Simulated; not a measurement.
# Interface layers in Pt/BeO/Re, part 3 of 7

The clean Pt/BeO/Re junction against two with a changed interface. The lower electrode is Pt fcc(111), the upper one Re hcp(0001); the barrier is BeO zinc blende(111) (whole bilayers). In the first transport cell, after relaxation, the nearest pair of electrode and barrier is Pt–O at 2.20 Å, along the normal, at the lower face and Re–Be at 2.92 Å, at a slant, at the upper one. Added layers are forced onto the same net, whatever their own spacing. All share a net of side 2.754 Å, which strains the lower electrode by -1.9 %, the upper one by -0.6 % and the barrier by +2.0 %, against typed lattice constants near PBE's. The first steps treat the bulk electrodes alone.

PBE DFT, plane waves, PAW files (the session's first sound run).

So far. Step 4 (Relaxation, 16 atoms): The largest force component on a free atom ends at 0.0074 eV/Å. At one or more of this run's solves the program warned of density in the dipole ramp over its bound, where dipole, forces and levels can be off.

## Step 5: T(E) of the junction, inserted clean, atomic planes in the barrier 8

This step: PBE DFT, plane waves, PAW files; ballistic transmission by layer matching between semi-infinite leads.

System of this step: Pt/BeO/Re. The cell holds 27 atoms: 8 Pt, 4 O, 4 Be and 11 Re. Its edges and angles: a = 2.754 Å, b = 2.754 Å, c = 64.561 Å, α = 90.0°, β = 90.0°, γ = 120.0°. Regions: left electrode, 8 atoms (8 Pt); barrier, 8 atoms (4 O and 4 Be); right electrode, 11 atoms (11 Re). Vacuum lies along c.

The relaxed core is set between ideal electrode layers (this cell holds 8 atomic planes between the electrodes; where that differs from the relaxed slab, whole periods were copied in or cut out without a new relaxation), which the solver continues as semi-infinite leads. A wide energy window on a coarse mesh (18×18) shows where the Fermi level lies against the barrier's bands; the projected density of states shows how far the metals' states reach in.

Contents of input.yaml:

```yaml
crystal:
  lattice:
    - [2.754, 0.0, 0.0]
    - [-1.377, 2.385033962, 0.0]
    - [0.0, 0.0, 64.5605500801]
  atoms:
    - { symbol: Pt, position: [0.66666667, 0.33333333, 0.1084253463] }
    - { symbol: Pt, position: [0.0, 0.0, 0.1447813762] }
    - { symbol: Pt, position: [0.33333333, 0.66666667, 0.181137406] }
    - { symbol: Pt, position: [0.66666667, 0.33333333, 0.2174934359] }
    - { symbol: Pt, position: [0.0, 0.0, 0.2538494658] }
    - { symbol: Pt, position: [0.33333333, 0.66666667, 0.2902054956] }
    - { symbol: Pt, position: [0.66666667, 0.33333333, 0.3265615255] }
    - { symbol: Pt, position: [0.0, 0.0, 0.362849791] }
    - { symbol: O, position: [0.0, 0.0, 0.3969555119] }
    - { symbol: Be, position: [0.33333333, 0.66666667, 0.4039462243] }
    - { symbol: O, position: [0.33333333, 0.66666667, 0.4303380194] }
    - { symbol: Be, position: [0.66666667, 0.33333333, 0.4382090979] }
    - { symbol: O, position: [0.66666667, 0.33333333, 0.4643965463] }
    - { symbol: Be, position: [0.0, 0.0, 0.4722572671] }
    - { symbol: O, position: [0.0, 0.0, 0.498531354] }
    - { symbol: Be, position: [0.33333333, 0.66666667, 0.506863213] }
    - { symbol: Re, position: [0.66666667, 0.33333333, 0.5447739593] }
    - { symbol: Re, position: [0.33333333, 0.66666667, 0.5776541649] }
    - { symbol: Re, position: [0.66666667, 0.33333333, 0.6125342192] }
    - { symbol: Re, position: [0.33333333, 0.66666667, 0.6474142735] }
    - { symbol: Re, position: [0.66666667, 0.33333333, 0.6822943279] }
    - { symbol: Re, position: [0.33333333, 0.66666667, 0.7171743822] }
    - { symbol: Re, position: [0.66666667, 0.33333333, 0.7520544365] }
    - { symbol: Re, position: [0.33333333, 0.66666667, 0.7869344908] }
    - { symbol: Re, position: [0.66666667, 0.33333333, 0.8218145451] }
    - { symbol: Re, position: [0.33333333, 0.66666667, 0.8566945994] }
    - { symbol: Re, position: [0.66666667, 0.33333333, 0.8915746537] }
kpoints:
  mp_grid: { grid: [12, 12, 1] }
scf:
  occupations: { method: fermi_dirac, width: 0.1 }
  max_iter: 150
hamiltonian:
  xc: pbe
output:
  transmission:
    kmesh: [18, 18]
    e_range: [-2.5, 2.5]
    de: 0.1
    leads: [[3, 4], [21, 23]]
  dos: { projected: true, e_range: [-6, 5], de: 0.05 }
  write_potential: true
  write_density: true
  volumetric_format: npy
```

The run is started by

```console
$ dft run input.yaml --threads 4 --pin off --max-ram 10240MiB --backend cpu --events-out ev --progress --plain --runs-dir out
```

Numbers of over 12 decimals in the logs are rounded to 6 here.

Output:

```text
[...]
Crystal: 27 atoms, lattice volume = 424.058 Å³
Basis set: ecut = 420 eV, 8285 PW (Γ)
Bands: 205, of which v1, the nominal top of the filled ones, is band 171 counted from 1 (170 counted from 0)
Symmetry: 6 space group operations
[...]
k-points: 19 of 144 (time reversal used)
[...]
SCF iter   1: F=—  HF=-222384.153208 eV  |F-HF|=—  |Δ(HF+E_count)|=         —  Δρ=4.35e-2  dr2=2.81e3  ethr=1.77e-3  ⟨swp⟩=7.1  Hψ=15592  notcnv=0  defer=90
[...]
SCF iter  12: F=-222381.722829 eV  HF=-222381.722829 eV  |F-HF|=1.25e-8  |Δ(HF+E_count)|=   5.70e-9  Δρ=9.75e-7  dr2=1.51e-8  ethr=2.93e-11  ⟨swp⟩=11.4  Hψ=10737  notcnv=0
SCF 1 converged in 12 iterations: F = -222381.722829 eV  dr2 = 1.51e-8
[...]
transmission: 211 of 2109 steps passed
transmission: 422 of 2109 steps passed
[...]
transmission: 2109 of 2109 steps passed
WARN: The output density's exchange-correlation potential varies sharply where the density is thin. Do not read a vacuum level from v_tot or v_xc, or from such a field of the output density. On a cell that repeats whose density bears no net charge and no dipole along the vacuum's axis use v_es (v_loc + v_h of the components); under efield.dipole_correction with no amplitude use v_es + v_field, which holds any externa [...]
SCF converged after 12 iterations
Free energy (F): -222381.722829 eV
[...]
Internal energy: -222380.997076 eV  (E = F + TS)
E sigma→0 (E₀):  -222381.359952 eV
Entropy (-TS):   -0.725753 eV (-26.880 meV/atom)
Fermi energy:    15.913828 eV
[...]
--- Band table (eV; the first three rows and the last of 19) ---
  k-point 0: bands = [... 167 lower, 14.8518, 14.8518, 15.0000, 15.0000, 15.0226, 15.0226, 15.1079, 15.1079, ... 30 higher]
  k-point 1: bands = [... 167 lower, 14.8659, 14.8917, 14.9136, 15.0266, 15.0730, 15.0790, 15.2298, 15.2770, ... 30 higher]
  k-point 2: bands = [... 167 lower, 15.0186, 15.0309, 15.1224, 15.1539, 15.1756, 15.3616, 15.3674, 15.3822, ... 30 higher]
  k-point 18: bands = [... 167 lower, 15.7526, 15.7798, 15.9339, 15.9752, 16.3474, 16.9659, 17.6475, 17.6982, ... 30 higher]
--- Transmission ---
  basis      : 55 plane waves across, 57 finite elements along
  points     : 37, standing for a mesh of 18 x 18
  energies   : 51 from -2.500000 to 2.500000 eV about the Fermi level, 0.100000 eV apart; the leads are filled to 0.000000 eV, and channels, transmission and decay are at 0.000000 eV
  crystal 0  : Pt1, at the sites [3, 4], period 2.3472 Å, over 18.78 Å; its Hamiltonian steps by up to 7.9 meV
    offset         : up to 0.0000 Å between an atom of the period and one for which it stands
    channels       : 1.388889e0 a spin
    conductance    : none, the energies end too early or step too widely for 300 K: set another output.transmission.e_range or a lower de, or, where they end at an eighth of basis.ecutwfc, a higher one
    slowest decay  : 0.1098 /Å at (0.0000, 0.0000)
  crystal 1  : Re2, at the sites [21, 23], period 4.5038 Å, over 22.52 Å; its Hamiltonian steps by up to 4.3 meV
[...]
channels       : 1.314815e0 a spin
[...]
slowest decay  : 0.0245 /Å at (0.1111, 0.1111)
  junction   : crystal 0 to crystal 1, 15.91 to 43.62 Å
    transmission   : 6.299524e-5 a spin
[...]
```

Elapsed: 2.9 min, on 4 threads of Arm Neoverse V1, shared host; peak memory 3.1 GiB; 11 min of CPU time.

The column dr2 measures how far the density is from self-consistency, as an energy; F and HF (Harris–Foulkes) agree once it is small.

This run has no spin polarisation although its electron count is odd.

This step gave:

```
free energy                                         : -222381.7228 eV
Fermi energy                                        : 15.91 eV
level to which the leads are filled                 : 0 eV from the Fermi level
transmission at the Fermi level (a spin, zone mean) : 6.30e-5
channels of the lower lead                          : 1.389
channels of the upper lead                          : 1.315
potential step in the lower lead                    : 7.9 meV
potential step in the upper lead                    : 4.3 meV
```

One spin. The transmission, zone mean by energy, zero at the Fermi level:

| energy (eV) | transmission, zone mean |
| --- | --- |
| -2.50 | 0.00778 |
| -2.30 | 0.00500 |
| -2.00 | 5.7e-4 |
| -1.80 | 0.00127 |
| -1.70 | 0.00134 |
| -1.50 | 6.6e-4 |
| -1.30 | 3.3e-4 |
| -1.20 | 0.00106 |
| -1.10 | 4.0e-4 |
| -0.80 | 4.6e-4 |
| -0.60 | 3.0e-4 |
| -0.40 | 2.0e-4 |
| -0.10 | 2.7e-4 |
| 0.00 | 6.3e-5 |
| 0.10 | 1.2e-4 |
| 0.30 | 1.8e-4 |
| 0.40 | 1.7e-4 |
| 0.60 | 6.2e-5 |
| 0.80 | 3.4e-5 |
| 1.10 | 8.9e-5 |
| 1.30 | 3.3e-5 |
| 1.50 | 4.5e-5 |
| 1.80 | 7.4e-5 |
| 2.00 | 1.5e-4 |
| 2.10 | 2.8e-4 |
| 2.30 | 9.4e-5 |
| 2.50 | 2.5e-5 |

One spin. Table of open channels, zone mean by energy, zero at the Fermi level:

| energy (eV) | lower lead | upper lead |
| --- | --- | --- |
| -2.50 | 1.57 | 0.880 |
| -2.40 | 1.62 | 1.26 |
| -2.20 | 1.73 | 1.53 |
| -2.10 | 1.83 | 1.46 |
| -2.00 | 1.79 | 1.48 |
| -1.80 | 1.77 | 1.25 |
| -1.70 | 1.85 | 1.27 |
| -1.60 | 1.62 | 1.38 |
| -1.40 | 1.56 | 1.47 |
| -1.30 | 1.56 | 1.47 |
| -1.10 | 1.67 | 1.51 |
| -1.00 | 1.70 | 1.42 |
| -0.90 | 1.67 | 1.42 |
| -0.70 | 1.52 | 1.71 |
| -0.60 | 1.61 | 1.59 |
| -0.50 | 1.79 | 1.48 |
| -0.30 | 1.83 | 1.40 |
| -0.20 | 1.82 | 1.40 |
| -0.10 | 1.59 | 1.35 |
| 0.00 | 1.39 | 1.31 |
| 0.10 | 1.19 | 1.33 |
| 0.20 | 1.06 | 1.35 |
| 0.30 | 1.01 | 1.38 |
| 0.50 | 0.583 | 1.30 |
| 0.60 | 0.583 | 1.30 |
| 0.70 | 0.583 | 1.28 |
| 0.90 | 0.639 | 1.32 |
| 1.00 | 0.731 | 1.24 |
| 1.10 | 0.731 | 1.17 |
| 1.30 | 0.713 | 1.06 |
| 1.40 | 0.713 | 1.02 |
| 1.60 | 0.713 | 1.10 |
| 1.70 | 0.713 | 1.17 |
| 1.80 | 0.713 | 1.11 |
| 2.00 | 0.759 | 1.13 |
| 2.10 | 0.796 | 1.15 |
| 2.20 | 0.833 | 1.21 |
| 2.40 | 0.833 | 1.35 |
| 2.50 | 0.796 | 1.45 |

Transmission over k1 and k2. At 0.0000 eV from the Fermi level.

Values in units of 1e-4, 12 rows by 16 columns, each cell a mean:
```
1.1 2.2 0.5 0.2 0.1 0.1 0.2 0.5 2.4 1.0 1.5 0.4 0.1 0.1 0.4 1.5
0.6 0.4 0.2 0.1 0.1 0.1 0.1 0.1 0.2 0.4 0.5 0.2 0.1 0.0 0.1 0.3
0.0 0.1 0.1 0.1 0.2 1.0 0.7 1.0 0.0 0.2 0.1 0.1 0.0 0.1 0.1 0.1
0.1 0.1 0.1 0.4 1.2 3.0 0.8 0.7 2.7 1.5 0.4 0.1 0.1 0.1 0.4 0.4
1.1 0.4 0.2 0.3 0.7 0.3 0.8 2.0 0.1 0.8 0.4 0.8 0.2 0.2 1.0 1.7
4.1 2.2 0.2 0.1 0.5 2.1 1.5 0.1 0.1 0.8 1.2 2.1 0.1 0.0 0.4 2.4
1.0 1.2 0.7 0.1 0.2 1.4 0.4 1.9 0.1 1.3 1.4 0.7 1.0 0.2 0.1 0.5
0.7 1.0 0.6 0.2 0.1 0.3 0.5 1.5 2.6 0.8 0.9 2.3 1.1 0.4 0.1 0.1
0.0 0.1 0.2 0.1 0.0 0.0 0.1 0.3 0.2 1.4 0.8 1.1 0.2 0.2 0.1 0.0
0.1 0.1 0.1 0.0 0.1 0.1 0.2 0.1 0.0 0.2 0.3 0.3 0.1 0.0 0.1 0.2
1.2 0.9 0.3 0.1 0.1 0.4 1.4 0.8 1.4 0.3 0.2 0.0 0.1 0.2 0.5 1.6
3.9 1.2 0.8 0.1 0.1 0.2 1.4 0.8 4.7 0.8 0.7 0.1 0.0 0.2 1.0 1.6
```
Columns: k1 (b1) from -0.5 to 0.444; rows upwards: k2 (b2) from -0.5 to 0.444.

Open channels of the lower lead over k1 and k2. At 0.0000 eV from the Fermi level.

Values, 12 rows by 16 columns, each cell a mean:
```
1.07 1.59 1.44 1.81 2.19 1.89 1.41 1.63 1.89 1.00 1.00 1.15 1.15 1.00 1.26 1.04
1.59 1.37 2.56 1.89 1.15 1.00 1.26 1.63 2.04 2.04 1.22 1.52 1.15 0.56 1.11 1.04
2.04 2.19 1.44 1.30 1.48 1.11 1.00 1.00 1.89 1.15 1.67 1.96 1.78 1.11 1.26 1.04
2.04 2.04 1.00 1.00 1.19 1.56 1.15 1.00 1.89 1.00 1.00 1.30 1.85 1.78 1.41 1.04
1.00 1.30 1.89 1.00 1.00 1.00 1.00 1.00 1.00 1.00 1.00 1.00 1.37 1.67 1.15 1.00
1.67 1.81 2.11 1.67 1.67 1.67 1.15 1.00 0.41 1.00 1.22 1.67 1.67 2.11 1.81 1.67
1.00 1.00 1.44 1.89 1.15 1.00 1.00 1.00 1.00 1.00 1.00 1.00 1.00 1.00 2.30 1.19
1.59 1.00 1.22 1.81 1.44 1.00 1.00 1.00 1.59 1.00 1.22 1.37 1.00 1.00 1.26 1.63
1.89 1.15 1.44 1.30 2.22 1.78 1.33 1.04 1.89 1.00 1.00 1.30 1.48 1.11 1.26 2.52
1.89 1.00 0.78 0.63 1.19 1.78 1.48 2.22 1.89 1.00 1.00 1.00 1.19 1.56 2.44 1.48
1.00 1.15 1.44 1.00 1.37 1.22 1.00 1.00 2.04 2.19 1.56 1.48 1.85 2.22 1.81 1.37
1.59 1.00 1.22 1.67 1.67 1.67 1.15 1.00 1.89 1.00 1.33 2.15 2.15 1.78 1.15 1.30
```
Columns: k1 (b1) from -0.5 to 0.444; rows upwards: k2 (b2) from -0.5 to 0.444.

Open channels of the upper lead over k1 and k2. At 0.0000 eV from the Fermi level.

Ten even steps from '_' (0.00) to '@' (3.00):
```
@@@@@@----------@@@@@@@@----------@@
--@@@@------------@@@@--------------
------------------------------------
------------****--------------------
------------@@__@@------------------
--------**@@--____--@@**------------
--------**____------____**--------@@
@@@@------@@__--____--__@@------@@@@
@@@@@@----------__--__----------@@@@
@@@@@@------@@__--____--__@@------@@
--@@--------**____------____**------
--------------**@@--____--@@**------
--------------------@@__@@----------
----------------------****----------
------------------------------------
----------------@@@@------------@@@@
@@@@----------@@@@@@@@----------@@@@
@@@@------------@@@@@@------------@@
```
Columns: k1 (b1) from -0.5 to 0.444; rows upwards: k2 (b2) from -0.5 to 0.444.

Projected DOS an atom over height of the atomic layer and energy from the Fermi level. Layers: Pt Pt Pt Pt Pt Pt Pt Pt O Be O Be O Be O Be Re Re Re Re Re Re Re Re Re Re Re; projections on atoms miss part of the total, and the computed bands can run out at the top of the range; a column is the mean of 2 neighbouring layers, the last of those left over.

Ten even steps from '0' (0.00 states/eV) to '9' (2.00 states/eV), each cell a mean:
```
00000000111111
00000000333332
00000000566663
00000000455553
10000000344444
11110000333334
11110000322235
11100000322224
21110000322234
55550000333334
98870000344446
75560000666666
76660000765569
77770000766658
76660000666666
75570000332223
99992200455555
78872420555555
68773332444443
56653343333344
55552333555553
66672123444442
```
Columns: height of the atomic layer (Å) from 8.17 to 57.6 (not evenly spaced); rows upwards: energy from the Fermi level (eV) from -6 to 5.

At the Fermi level the transmission is 6.3e-5, as a zone mean for one spin on this coarse mesh. At the Fermi level the layers of this cell's barrier hold from 1.6e-4 to 0.13 states an eV and atom. In the worse lead the potential repeats within 7.9 meV, which the program lets pass.

## Step 6: Conductance, inserted clean, atomic planes in the barrier 8

The conductance needs T(E) within ten thermal energies of the Fermi level, on steps under 1.5 kT, and a finer mesh (30×30), since the current can rest on few wavevectors.

input.yaml: that of step 5 with these lines changed.

```diff
@@ -42,9 +42,5 @@
   transmission:
-    kmesh: [18, 18]
-    e_range: [-2.5, 2.5]
-    de: 0.1
+    kmesh: [30, 30]
+    e_range: [-0.26, 0.27]
+    de: 0.0375
     leads: [[3, 4], [21, 23]]
-  dos: { projected: true, e_range: [-6, 5], de: 0.05 }
-  write_potential: true
-  write_density: true
-  volumetric_format: npy
```

Output:

```text
[...]
Crystal: 27 atoms, lattice volume = 424.058 Å³
Basis set: ecut = 420 eV, 8285 PW (Γ)
Bands: 205, of which v1, the nominal top of the filled ones, is band 171 counted from 1 (170 counted from 0)
Symmetry: 6 space group operations
[...]
k-points: 19 of 144 (time reversal used)
[...]
SCF iter   1: F=—  HF=-222384.153208 eV  |F-HF|=—  |Δ(HF+E_count)|=         —  Δρ=4.35e-2  dr2=2.81e3  ethr=1.77e-3  ⟨swp⟩=7.1  Hψ=15592  notcnv=0  defer=90
[...]
SCF iter  12: F=-222381.722829 eV  HF=-222381.722829 eV  |F-HF|=1.25e-8  |Δ(HF+E_count)|=   5.70e-9  Δρ=9.75e-7  dr2=1.51e-8  ethr=2.93e-11  ⟨swp⟩=11.4  Hψ=10737  notcnv=0
SCF 1 converged in 12 iterations: F = -222381.722829 eV  dr2 = 1.51e-8
[...]
transmission: 516 of 5096 steps passed
transmission: 1020 of 5096 steps passed
[...]
transmission: 5096 of 5096 steps passed
SCF converged after 12 iterations
Free energy (F): -222381.722829 eV
[...]
Internal energy: -222380.997076 eV  (E = F + TS)
E sigma→0 (E₀):  -222381.359952 eV
Entropy (-TS):   -0.725753 eV (-26.880 meV/atom)
Fermi energy:    15.913828 eV
[...]
--- Band table (eV; the first three rows and the last of 19) ---
  k-point 0: bands = [... 167 lower, 14.8518, 14.8518, 15.0000, 15.0000, 15.0226, 15.0226, 15.1079, 15.1079, ... 30 higher]
  k-point 1: bands = [... 167 lower, 14.8659, 14.8917, 14.9136, 15.0266, 15.0730, 15.0790, 15.2298, 15.2770, ... 30 higher]
  k-point 2: bands = [... 167 lower, 15.0186, 15.0309, 15.1224, 15.1539, 15.1756, 15.3616, 15.3674, 15.3822, ... 30 higher]
  k-point 18: bands = [... 167 lower, 15.7526, 15.7798, 15.9339, 15.9752, 16.3474, 16.9659, 17.6475, 17.6982, ... 30 higher]
--- Transmission ---
  basis      : 55 plane waves across, 56 finite elements along
  points     : 91, standing for a mesh of 30 x 30
  filling    : by the input's occupations and mesh, since the crystals that have channels conduct as metals do. If one of these is a semiconductor, that mesh has misplaced its level
[...]
filled         : 28.3 meV over the level at which it is neutral
    channels       : 1.373333e0 a spin
    conductance    : 1.6510e15 S/m² at 300 K; may be off by some 0.0 % by where its bands' edges are placed, 3.9 % from the k-mesh, 6.7 % from the distance to neutral
    slowest decay  : 0.0847 /Å at (0.3667, 0.2667)
[...]
filled         : 6.8 meV over the level at which it is neutral
    channels       : 1.306667e0 a spin
[...]
slowest decay  : 0.0006 /Å at (0.2000, 0.1333)
  junction   : crystal 0 to crystal 1, 15.91 to 43.62 Å
    transmission   : 1.117522e-4 a spin
    conductance    : 1.4205e11 S/m² at 300 K (1.2494e11 on every other point, 1.4226e11 on every other energy)
    error estimate : 0.2 % from the energy spacing and 395.0 % from band edges of the leads and from resonances (wavevectors taken as independent; lower de), 47.0 % from the k-mesh, 14.6 % from the steps of its leads' Hamiltonians or their offsets (lay more layers), 4.1 % from the distance to neutral
    resistance     : 7.0394e0 Ω µm² beyond half of each lead's own
```

It took 4.6 min on 4 threads; peak memory 2.6 GiB; 13 min of CPU time.

Numbers from this step:

```yaml
transmission_at_the_fermi_level_a_spin_zone_mean: 1.12e-4
channels_of_the_lower_lead: 1.373
channels_of_the_upper_lead: 1.307
ballistic_conductance_of_the_lower_lead: 1.65e15 S/m²
ballistic_conductance_of_the_upper_lead: 1.53e15 S/m²
junction_conductance: 1.42e11 S/m²
error_estimates_by_source_in_the_log_s_order: 0.2, 395, 47, 14.6, 4.1 %
resistance_area_product_beyond_the_leads: 7.039 Ω um²
```

One spin. Transmission, zone mean against energy, zero at the Fermi level:

| energy (eV) | transmission, zone mean |
| --- | --- |
| -0.260 | 1.3e-4 |
| -0.223 | 1.1e-4 |
| -0.185 | 1.3e-4 |
| -0.147 | 1.5e-4 |
| -0.110 | 2.1e-4 |
| -0.072 | 1.5e-4 |
| -0.035 | 1.2e-4 |
| 0.003 | 1.1e-4 |
| 0.040 | 1.1e-4 |
| 0.077 | 1.2e-4 |
| 0.115 | 1.3e-4 |
| 0.152 | 1.7e-4 |
| 0.190 | 1.8e-4 |
| 0.228 | 1.6e-4 |
| 0.265 | 1.7e-4 |

One spin. The open channels, zone mean by energy, zero at the Fermi level:

| energy (eV) | lower lead | upper lead |
| --- | --- | --- |
| -0.260 | 1.84 | 1.40 |
| -0.223 | 1.84 | 1.44 |
| -0.185 | 1.80 | 1.40 |
| -0.147 | 1.78 | 1.36 |
| -0.110 | 1.78 | 1.34 |
| -0.072 | 1.73 | 1.28 |
| -0.035 | 1.49 | 1.29 |
| 0.003 | 1.37 | 1.31 |
| 0.040 | 1.27 | 1.31 |
| 0.077 | 1.22 | 1.29 |
| 0.115 | 1.13 | 1.33 |
| 0.152 | 1.03 | 1.33 |
| 0.190 | 1.01 | 1.34 |
| 0.228 | 1.00 | 1.33 |
| 0.265 | 0.997 | 1.3 |

Transmission over k1 and k2. At 0.0025 eV from the Fermi level; zeros and values more than six decades under the largest are shown at that floor.

log10 of the mean of each cell. Values, 12 rows by 16 columns:
```
-3.6 -3.7 -4.2 -4.6 -5.0 -4.9 -4.4 -3.9 -3.5 -3.8 -4.1 -4.5 -5.1 -4.8 -4.3 -3.9
-4.4 -4.2 -4.8 -4.9 -4.9 -5.0 -4.8 -4.9 -4.4 -4.2 -4.5 -4.6 -5.1 -5.7 -4.9 -4.5
-5.2 -4.5 -4.9 -5.7 -4.5 -3.8 -3.6 -4.1 -6.1 -4.9 -4.5 -5.2 -5.3 -5.2 -5.1 -5.2
-5.0 -4.9 -5.2 -4.1 -3.7 -3.5 -3.8 -3.9 -3.6 -3.8 -4.6 -5.0 -5.1 -4.8 -4.4 -4.5
-4.2 -4.3 -4.9 -4.1 -3.4 -4.3 -3.6 -3.7 -3.8 -3.8 -3.6 -4.1 -4.6 -4.5 -4.1 -3.8
-3.4 -3.8 -4.9 -5.2 -3.9 -3.7 -3.7 -2.7 -2.8 -3.6 -3.6 -3.8 -5.7 -5.0 -4.0 -3.5
-3.6 -3.8 -4.2 -4.9 -4.5 -3.7 -3.8 -3.7 -2.8 -3.7 -3.7 -3.8 -3.9 -4.7 -4.5 -3.9
-4.2 -4.1 -4.4 -4.6 -4.6 -4.2 -3.6 -3.8 -3.6 -3.8 -3.7 -3.6 -3.7 -4.6 -4.5 -4.7
-5.1 -4.7 -4.7 -5.1 -5.5 -4.9 -4.2 -4.3 -3.8 -3.6 -3.5 -3.8 -4.3 -4.5 -4.7 -5.5
-5.0 -5.0 -5.7 -5.3 -5.0 -4.8 -4.5 -5.0 -6.1 -4.2 -4.4 -4.2 -5.5 -5.8 -4.5 -4.8
-4.1 -4.3 -4.9 -5.2 -4.8 -4.3 -4.1 -3.9 -4.1 -4.5 -4.5 -5.0 -4.5 -4.6 -4.1 -3.9
-3.5 -3.9 -4.5 -5.1 -5.1 -4.5 -3.9 -3.6 -3.4 -4.0 -4.6 -5.2 -5.3 -4.6 -4.0 -3.5
```
Columns: k1 (b1) from -0.5 to 0.467; rows upwards: k2 (b2) from -0.5 to 0.467.

G = 1.4e11 S/m² (1/G = 7.04 Ω µm²). Apart from band edges and resonances, the largest error estimate is 47 %, from the mesh across the current. For edges and narrow resonances that could lie between the energies solved the program puts 395 %, while dropping every other energy moves G by 0.2 %. In the worse lead the potential repeats within 7.9 meV, which the program lets pass, though it still puts 15 % of error on the junction's conductance through them. By hand, Landauer's formula with T at one energy: G = (e²/h) ΣT / A = 3.874e-5 S × 2.2e-4 / 6.568 Å² = 1.3e11 S/m², with T summed over both spins. The printed value averages T over the Fermi window and is 1.1 times this.

(Part 3 of 7 ends here.)

[Logs are printed without paths, hosts, clocks, repeated set-up lines and the standing remarks that a program may print on its own settings, such as how far it seeks lower states.]

[Hosts, paths, dates, database ids (printed as entryN), source tags and the programs' standing remarks are cut or masked in the printed files.]
